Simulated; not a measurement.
**SiO2 (P3_121): the host for defect calculations**

Aim: the runs on the perfect crystal SiO2 (P3_121) that a defect calculation needs first.

Program: an electronic-structure code. Level of theory: plane-wave PAW DFT, r2SCAN; relaxation of the defect-free supercell from random displacements, a test of the host's stability. Results are calculated unless marked as measured.

The cell holds 72 atoms: 24 Si and 48 O. Its edges and angles: a = 9.839 Å, b = 9.839 Å, c = 10.832 Å, α = 90.0°, β = 90.0°, γ = 120.0°.

| Item | Value |
| --- | --- |
| symmetric supercell less the displaced and relaxed one | 0.000 eV |

What this shows: The energy fell by 8.685 eV from the randomly displaced start; against the sites as typed, O44 ends farthest off, by 0.01 Å, once the mean shift is taken out. The displaced cell ends within 0.01 eV of the symmetric one, so no lower structure shows in this supercell. All at zero temperature.

Q: Write an input and a launch command for the first run that leads to these results.

A: The input that was run:

The input, pristine.rattled/input.yaml:

```yaml
crystal:
  lattice:
    - [9.8393075891, 0.0, 0.0]
    - [-4.9196537946, 8.5210903278, 0.0]
    - [0.0, 0.0, 10.8321604506]
  atoms:
    - { symbol: Si, position: [0.2344526484, 0.0, 0.1666666666] }
    - { symbol: Si, position: [0.0, 0.2344526484, 0.3333333334] }
    - { symbol: Si, position: [0.2655473516, 0.2655473516, 0.0] }
    - { symbol: O, position: [0.2065522784, 0.134559663, 0.1077599718] }
    - { symbol: O, position: [0.365440337, 0.0719926154, 0.2744266386] }
    - { symbol: O, position: [0.4280073846, 0.2934477216, 0.4410933052] }
    - { symbol: O, position: [0.134559663, 0.2065522784, 0.3922400281] }
    - { symbol: O, position: [0.0719926154, 0.365440337, 0.2255733614] }
    - { symbol: O, position: [0.2934477216, 0.4280073846, 0.0589066948] }
    - { symbol: Si, position: [0.2344526484, 0.0, 0.6666666666] }
    - { symbol: Si, position: [0.0, 0.2344526484, 0.8333333333] }
    - { symbol: Si, position: [0.2655473516, 0.2655473516, 0.5] }
    - { symbol: O, position: [0.2065522784, 0.134559663, 0.6077599718] }
    - { symbol: O, position: [0.365440337, 0.0719926154, 0.7744266386] }
    - { symbol: O, position: [0.4280073846, 0.2934477216, 0.9410933052] }
    - { symbol: O, position: [0.134559663, 0.2065522784, 0.8922400282] }
    - { symbol: O, position: [0.0719926154, 0.365440337, 0.7255733614] }
    - { symbol: O, position: [0.2934477216, 0.4280073846, 0.5589066948] }
    - { symbol: Si, position: [0.2344526484, 0.5, 0.1666666666] }
    - { symbol: Si, position: [0.0, 0.7344526484, 0.3333333334] }
    - { symbol: Si, position: [0.2655473516, 0.7655473516, 0.0] }
    - { symbol: O, position: [0.2065522784, 0.634559663, 0.1077599718] }
    - { symbol: O, position: [0.365440337, 0.5719926154, 0.2744266386] }
    - { symbol: O, position: [0.4280073846, 0.7934477216, 0.4410933052] }
    - { symbol: O, position: [0.134559663, 0.7065522784, 0.3922400281] }
    - { symbol: O, position: [0.0719926154, 0.865440337, 0.2255733614] }
    - { symbol: O, position: [0.2934477216, 0.9280073846, 0.0589066948] }
    - { symbol: Si, position: [0.2344526484, 0.5, 0.6666666666] }
    - { symbol: Si, position: [0.0, 0.7344526484, 0.8333333333] }
    - { symbol: Si, position: [0.2655473516, 0.7655473516, 0.5] }
    - { symbol: O, position: [0.2065522784, 0.634559663, 0.6077599718] }
    - { symbol: O, position: [0.365440337, 0.5719926154, 0.7744266386] }
    - { symbol: O, position: [0.4280073846, 0.7934477216, 0.9410933052] }
    - { symbol: O, position: [0.134559663, 0.7065522784, 0.8922400282] }
    - { symbol: O, position: [0.0719926154, 0.865440337, 0.7255733614] }
    - { symbol: O, position: [0.2934477216, 0.9280073846, 0.5589066948] }
    - { symbol: Si, position: [0.7344526484, 0.0, 0.1666666666] }
    - { symbol: Si, position: [0.5, 0.2344526484, 0.3333333334] }
    - { symbol: Si, position: [0.7655473516, 0.2655473516, 0.0] }
    - { symbol: O, position: [0.7065522784, 0.134559663, 0.1077599718] }
    - { symbol: O, position: [0.865440337, 0.0719926154, 0.2744266386] }
    - { symbol: O, position: [0.9280073846, 0.2934477216, 0.4410933052] }
    - { symbol: O, position: [0.634559663, 0.2065522784, 0.3922400281] }
    - { symbol: O, position: [0.5719926154, 0.365440337, 0.2255733614] }
    - { symbol: O, position: [0.7934477216, 0.4280073846, 0.0589066948] }
    - { symbol: Si, position: [0.7344526484, 0.0, 0.6666666666] }
    - { symbol: Si, position: [0.5, 0.2344526484, 0.8333333333] }
    - { symbol: Si, position: [0.7655473516, 0.2655473516, 0.5] }
    - { symbol: O, position: [0.7065522784, 0.134559663, 0.6077599718] }
    - { symbol: O, position: [0.865440337, 0.0719926154, 0.7744266386] }
    - { symbol: O, position: [0.9280073846, 0.2934477216, 0.9410933052] }
    - { symbol: O, position: [0.634559663, 0.2065522784, 0.8922400282] }
    - { symbol: O, position: [0.5719926154, 0.365440337, 0.7255733614] }
    - { symbol: O, position: [0.7934477216, 0.4280073846, 0.5589066948] }
    - { symbol: Si, position: [0.7344526484, 0.5, 0.1666666666] }
    - { symbol: Si, position: [0.5, 0.7344526484, 0.3333333334] }
    - { symbol: Si, position: [0.7655473516, 0.7655473516, 0.0] }
    - { symbol: O, position: [0.7065522784, 0.634559663, 0.1077599718] }
    - { symbol: O, position: [0.865440337, 0.5719926154, 0.2744266386] }
    - { symbol: O, position: [0.9280073846, 0.7934477216, 0.4410933052] }
    - { symbol: O, position: [0.634559663, 0.7065522784, 0.3922400281] }
    - { symbol: O, position: [0.5719926154, 0.865440337, 0.2255733614] }
    - { symbol: O, position: [0.7934477216, 0.9280073846, 0.0589066948] }
    - { symbol: Si, position: [0.7344526484, 0.5, 0.6666666666] }
    - { symbol: Si, position: [0.5, 0.7344526484, 0.8333333333] }
    - { symbol: Si, position: [0.7655473516, 0.7655473516, 0.5] }
    - { symbol: O, position: [0.7065522784, 0.634559663, 0.6077599718] }
    - { symbol: O, position: [0.865440337, 0.5719926154, 0.7744266386] }
    - { symbol: O, position: [0.9280073846, 0.7934477216, 0.9410933052] }
    - { symbol: O, position: [0.634559663, 0.7065522784, 0.8922400282] }
    - { symbol: O, position: [0.5719926154, 0.865440337, 0.7255733614] }
    - { symbol: O, position: [0.7934477216, 0.9280073846, 0.5589066948] }
basis:
  ecutwfc: 500
  xc_grid: 2
hamiltonian:
  xc: r2scan
kpoints:
  mp_grid: { grid: [1, 1, 1] }
scf:
  occupations: { method: fermi_dirac, width: 0.01 }
  max_iter: 80
output:
  forces: true
relax:
  f_tol: 0.01
  max_steps: 120
  random_displacement: { amplitude: 0.08, seed: 57 }
checkpoint:
  write: "../pristine.rattled.run"
  compress: false
  write_wavefunctions: false
  write_every: 100000
```

Run with:

```console
> dft run input.yaml --threads 4 --pin off --max-ram 7536MiB --backend cpu --events-out ev --progress --plain --runs-dir out
```

Measured cost: 2.1 min on 4 threads of Arm Neoverse N1, shared host (relaxation of atoms, r2SCAN, SiO2, 72 atoms, k-mesh 1×1×1, cutoff 500 eV).

[Logs are printed without paths, hosts, clocks, repeated set-up lines and the standing remarks that a program may print on its own settings, such as how far it seeks lower states.]

[Hosts, paths, dates, database ids (printed as entryN), source tags and the programs' standing remarks are cut or masked in the printed files.]

[Runs of the host that timed out are not shown.]

[For some hosts the program warned that the k-mesh of the response run may be too coarse for force constants and the static dielectric constant; such warnings are not always shown.]
